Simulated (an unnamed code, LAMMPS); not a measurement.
# What went wrong? glassy 67P2O5-33MgO (mol %) (80 atoms)

Program: the unnamed code. The cell: 20 P, 5 Mg and 55 O.

input.yaml

```yaml
crystal:
  lattice:
    - [18.80598723, 0.0, 0.0]
    - [0.0, 18.80598723, 0.0]
    - [0.0, 0.0, 18.80598723]
  atoms:
    - { symbol: P, position: [0.95942, 0.76997, 0.27849] }
    - { symbol: P, position: [0.25233, 0.99168, 0.89628] }
    - { symbol: P, position: [0.60551, 0.84707, 0.82597] }
    - { symbol: P, position: [0.836, 0.38136, 0.0528] }
    - { symbol: P, position: [0.65992, 0.13815, 0.94202] }
    - { symbol: P, position: [0.17945, 0.16335, 0.34894] }
    - { symbol: P, position: [0.90386, 0.30759, 0.35075] }
    - { symbol: P, position: [0.30434, 0.55292, 0.44411] }
    - { symbol: P, position: [0.90489, 0.7761, 0.84655] }
    - { symbol: P, position: [0.60252, 0.28572, 0.67038] }
    - { symbol: P, position: [0.24052, 0.70435, 0.18198] }
    - { symbol: P, position: [0.79585, 0.50349, 0.57035] }
    - { symbol: P, position: [0.02645, 0.12862, 0.7314] }
    - { symbol: P, position: [0.50228, 0.39827, 0.29198] }
    - { symbol: P, position: [0.38608, 0.1712, 0.11359] }
    - { symbol: P, position: [0.71306, 0.0858, 0.45969] }
    - { symbol: P, position: [0.89348, 0.98247, 0.08239] }
    - { symbol: P, position: [0.0307, 0.87121, 0.56964] }
    [... 56 atom lines left out ...]
    - { symbol: O, position: [0.55767, 0.82082, 0.68891] }
    - { symbol: O, position: [0.98536, 0.66406, 0.90317] }
    - { symbol: O, position: [0.8361, 0.17968, 0.41011] }
    - { symbol: O, position: [0.62895, 0.36685, 0.37054] }
    - { symbol: O, position: [0.50991, 0.51445, 0.20158] }
    - { symbol: O, position: [0.07316, 0.26527, 0.69132] }
kpoints:
  mp_grid: { grid: [1, 1, 1] }
hamiltonian:
  xc: pbe
scf:
  occupations: { method: fermi_dirac, width: 0.05 }
  max_iter: 50
output:
  forces: true
```

Started as:

```sh
dft run input.yaml --threads 4 --pin off --max-ram 8192MiB --backend cpu --events-out ev --progress --plain --runs-dir out
```

Numbers of over 12 decimals in the logs are rounded to 6 here.

The program printed:

```text
Engine: dft, aarch64-unknown-linux-gnu
Pseudopotentials: kind: paw
Pseudopotential: P, paw, valence charge 5, recommended cutoff 420 eV (normal), P.paw
Pseudopotential: Mg, paw, valence charge 10, recommended cutoff 420 eV (normal), Mg.paw
Pseudopotential: O, paw, valence charge 6, recommended cutoff 420 eV (normal), O.paw
[... 5 lines on functional and potentials left out ...]
Crystal: 80 atoms, lattice volume = 6651.022 Å³
Basis set: ecut = 420 eV, 130195 PW (Γ), exchange–correlation on 256×256×256 points (8 copies of the dense FFT grid, shifted against one another)
Bands: 320, of which v1, the nominal top of the filled ones, is band 240 counted from 1 (239 counted from 0)
Symmetry: 1 space group operations
Space group: P1 (ITA 1), of the structure as read, at distance tolerance 1.9e-4 Å
k-points: 1
[... 7 lines on functional and potentials left out ...]
Initial density: superposition of atomic densities (neutral atoms: chi_scale 0, normalization atom), corrected by the library's trained network
Initial wavefunctions: pseudopotential atomic-orbital guess
Functional: x = pbe(κ = 0.804, μ = 0.219515), c = pbe(β = 0.066725)
SCF iter   1: F=—  HF=-55592.336237 eV  |F-HF|=—  |Δ(HF+E_count)|=         —  Δρ=9.02e-2  dr2=1.54e3  ethr=1.77e-3  ⟨swp⟩=5.0  Hψ=1111  notcnv=0
preconditioner: auto → LDOS  [metal: Δε(μ)=0.029 eV  Ē_g=2.395 eV  σ=0.050 eV  W_gap=0.14  n_scr=618 (ndim 8)  ℏωp=8.3 eV  f_vac=0.577  D(μ)=147.73/eV (n_scr^D=924)  β→1.0]
SCF iter   2: F=—  HF=-55730.504208 eV  |F-HF|=—  |Δ(HF+E_count)|=    1.38e2  Δρ=1.47e-1  dr2=3.19e3  ethr=1.77e-3  ⟨swp⟩=10.0  Hψ=1465  notcnv=0
SCF iter   3: F=—  HF=-55655.453071 eV  |F-HF|=—  |Δ(HF+E_count)|=    7.51e1  Δρ=1.08e-1  dr2=1.57e3  ethr=1.77e-3  ⟨swp⟩=4.0  Hψ=746  notcnv=0
SCF iter   4: F=—  HF=-55632.945796 eV  |F-HF|=—  |Δ(HF+E_count)|=    2.25e1  Δρ=8.93e-2  dr2=1.08e3  ethr=1.77e-3  ⟨swp⟩=3.0  Hψ=686  notcnv=0
SCF iter   5: F=—  HF=-55594.975004 eV  |F-HF|=—  |Δ(HF+E_count)|=    3.80e1  Δρ=6.48e-2  dr2=5.76e2  ethr=1.77e-3  ⟨swp⟩=2.0  Hψ=666  notcnv=0
SCF iter   6: F=—  HF=-55582.760091 eV  |F-HF|=—  |Δ(HF+E_count)|=    1.22e1  Δρ=6.45e-2  dr2=6.08e2  ethr=1.77e-3  ⟨swp⟩=2.0  Hψ=593  notcnv=0
SCF iter   7: F=—  HF=-55577.215485 eV  |F-HF|=—  |Δ(HF+E_count)|=    5.54e0  Δρ=5.03e-2  dr2=3.47e2  ethr=1.77e-3  ⟨swp⟩=2.0  Hψ=373  notcnv=0
SCF iter   8: F=—  HF=-55566.863893 eV  |F-HF|=—  |Δ(HF+E_count)|=    1.04e1  Δρ=3.07e-2  dr2=1.30e2  ethr=1.77e-3  ⟨swp⟩=2.0  Hψ=668  notcnv=0
SCF iter   9: F=—  HF=-55566.207657 eV  |F-HF|=—  |Δ(HF+E_count)|=   6.56e-1  Δρ=4.11e-2  dr2=2.57e2  ethr=1.77e-3  ⟨swp⟩=4.0  Hψ=940  notcnv=0
SCF iter  10: F=—  HF=-55564.833249 eV  |F-HF|=—  |Δ(HF+E_count)|=    1.37e0  Δρ=2.09e-2  dr2=5.58e1  ethr=1.77e-3  ⟨swp⟩=1.0  Hψ=320  notcnv=0
[...]
SCF iter  21: F=—  HF=-55564.601625 eV  |F-HF|=—  |Δ(HF+E_count)|=   2.27e-3  Δρ=1.93e-4  dr2=3.30e-3  ethr=1.98e-6  ⟨swp⟩=1.0  Hψ=320  notcnv=0
SCF iter  22: F=—  HF=-55564.603530 eV  |F-HF|=—  |Δ(HF+E_count)|=   1.90e-3  Δρ=1.32e-4  dr2=2.07e-3  ethr=6.88e-7  ⟨swp⟩=1.0  Hψ=320  notcnv=0
SCF iter  23: F=—  HF=-55564.604383 eV  |F-HF|=—  |Δ(HF+E_count)|=   8.54e-4  Δρ=9.68e-5  dr2=1.22e-3  ethr=4.32e-7  ⟨swp⟩=1.0  Hψ=320  notcnv=0
SCF iter  24: F=—  HF=-55564.604679 eV  |F-HF|=—  |Δ(HF+E_count)|=   2.96e-4  Δρ=5.12e-5  dr2=3.27e-4  ethr=2.54e-7  ⟨swp⟩=1.0  Hψ=320  notcnv=0
SCF iter  25: F=—  HF=-55564.602875 eV  |F-HF|=—  |Δ(HF+E_count)|=   1.80e-3  Δρ=3.08e-5  dr2=1.06e-4  ethr=6.82e-8  ⟨swp⟩=3.0  Hψ=495  notcnv=0
SCF iter  26: F=—  HF=-55564.602887 eV  |F-HF|=—  |Δ(HF+E_count)|=   1.17e-5  Δρ=1.76e-5  dr2=3.32e-5  ethr=2.21e-8  ⟨swp⟩=1.0  Hψ=320  notcnv=0
SCF iter  27: F=—  HF=-55564.602890 eV  |F-HF|=—  |Δ(HF+E_count)|=   3.56e-6  Δρ=1.10e-5  dr2=1.44e-5  ethr=6.92e-9  ⟨swp⟩=1.0  Hψ=320  notcnv=0
SCF iter  28: F=—  HF=-55564.602892 eV  |F-HF|=—  |Δ(HF+E_count)|=   1.89e-6  Δρ=7.92e-6  dr2=7.68e-6  ethr=3.00e-9  ⟨swp⟩=1.0  Hψ=320  notcnv=0
SCF iter  29: F=—  HF=-55564.602894 eV  |F-HF|=—  |Δ(HF+E_count)|=   1.92e-6  Δρ=4.35e-6  dr2=2.00e-6  ethr=1.60e-9  ⟨swp⟩=1.0  Hψ=320  notcnv=0
SCF iter  30: F=-55564.602894 eV  HF=-55564.602895 eV  |F-HF|=3.50e-7  |Δ(HF+E_count)|=   3.98e-7  Δρ=2.22e-6  dr2=5.78e-7  ethr=2.08e-10  ⟨swp⟩=3.0  Hψ=648  notcnv=0
SCF 1 converged in 30 iterations: F = -55564.602894 eV  dr2 = 5.78e-7
[...]
SCF converged after 30 iterations
Free energy (F): -55564.602894 eV
Harris-Foulkes:  -55564.602895 eV  (|F-HF|=3.50e-7)
Internal energy: -55559.896146 eV  (E = F + TS)
E sigma→0 (E₀):  -55562.249520 eV
Entropy (-TS):   -4.706749 eV (-58.834 meV/atom)
Fermi energy:    -5.620581 eV
--- Per-component energies (eV) ---
  E_band       = -6945.749396
  E_kinetic    = 10585.442127
  E_local      = -51938.007432  (includes V_loc(G=0)·N_el)
  E_nonlocal   = 3838.799991
  E_hartree    = 19380.748444
  E_xc         = -5048.173290
  E_vxc        = -6056.657871  (∫ρ·V_xc dr)
  E_paw        = -21433.489984  (= ΣΔE_a)
  E_vpaw       = -2136.947232  (= ΣTr[D̂ρ^β])
  E_aug_tail   = 0.121221  (compensation charges beyond the density's cutoff)
  E_ewald      = -10945.337222
  E_smearing   = -4.706749  (= −TS)
  E_closure    = -0.000000  (closes the sum)
  Σ components = -55564.602894   (vs F -55564.602894, Δ=0.00e0)
--- Forces (eV/Å), atoms counted from 1 ---
  atom   1  P      0.05688059    -1.20165394    -0.60145437
  atom   2  P      0.42728973    -0.21427095     0.22498483
  atom   3  P     -0.19142479    -0.40024867    -0.11592262
  atom   4  P     -0.31004968     0.20155933    -0.68355513
  atom   5  P     -1.20185879    -0.05490294     0.22507864
  atom   6  P      0.06563347    -0.84155473     0.65502640
  atom   7  P     -0.02968521    -0.33053028     0.15250708
  atom   8  P     -0.11803335     0.13157036     0.30552390
  atom   9  P      0.10420837    -0.28591962     0.67430070
  atom  10  P     -0.33462950     0.01425386    -0.09543501
  atom  11  P      0.34152313     0.21773573     0.92440493
  atom  12  P     -0.22925600     0.47581670     0.53999574
  atom  13  P     -0.35116707     0.06535764     0.02703544
  atom  14  P      0.24391119     0.40135362    -0.23252895
[...]
atom  79  O      0.11041112    -1.42900750     0.99609595
  atom  80  O     -0.33442220    -1.65108620     0.54752565
  max |Σ_I F_I| component: 9.48e-5 eV/Å
```

It took 2.5 min on 4 threads of Arm Neoverse V1, shared host; peak memory 5.9 GiB; 9.8 min of CPU time.

Against a sound run (Kohn-Sham DFT, PBE, PAW (set soft_2), plane waves):

* r.m.s. difference of force components: 1825 meV/Å
* longest difference of force vectors: 7565 meV/Å
* force difference over r.m.s. force: 118.4 %

**Question.** What is wrong with this input, and how is it mended?

A lattice typed in bohr: crystal.lattice.

The fix is to type the lattice in Å.

The run converged all the same, so the exit status doesn't show the fault.

[Logs are printed without paths, hosts, clocks, repeated set-up lines and the standing remarks that a program may print on its own settings, such as how far it seeks lower states.]

[Hosts, paths, dates, database ids (printed as entryN), source tags and the programs' standing remarks are cut or masked in the printed files.]
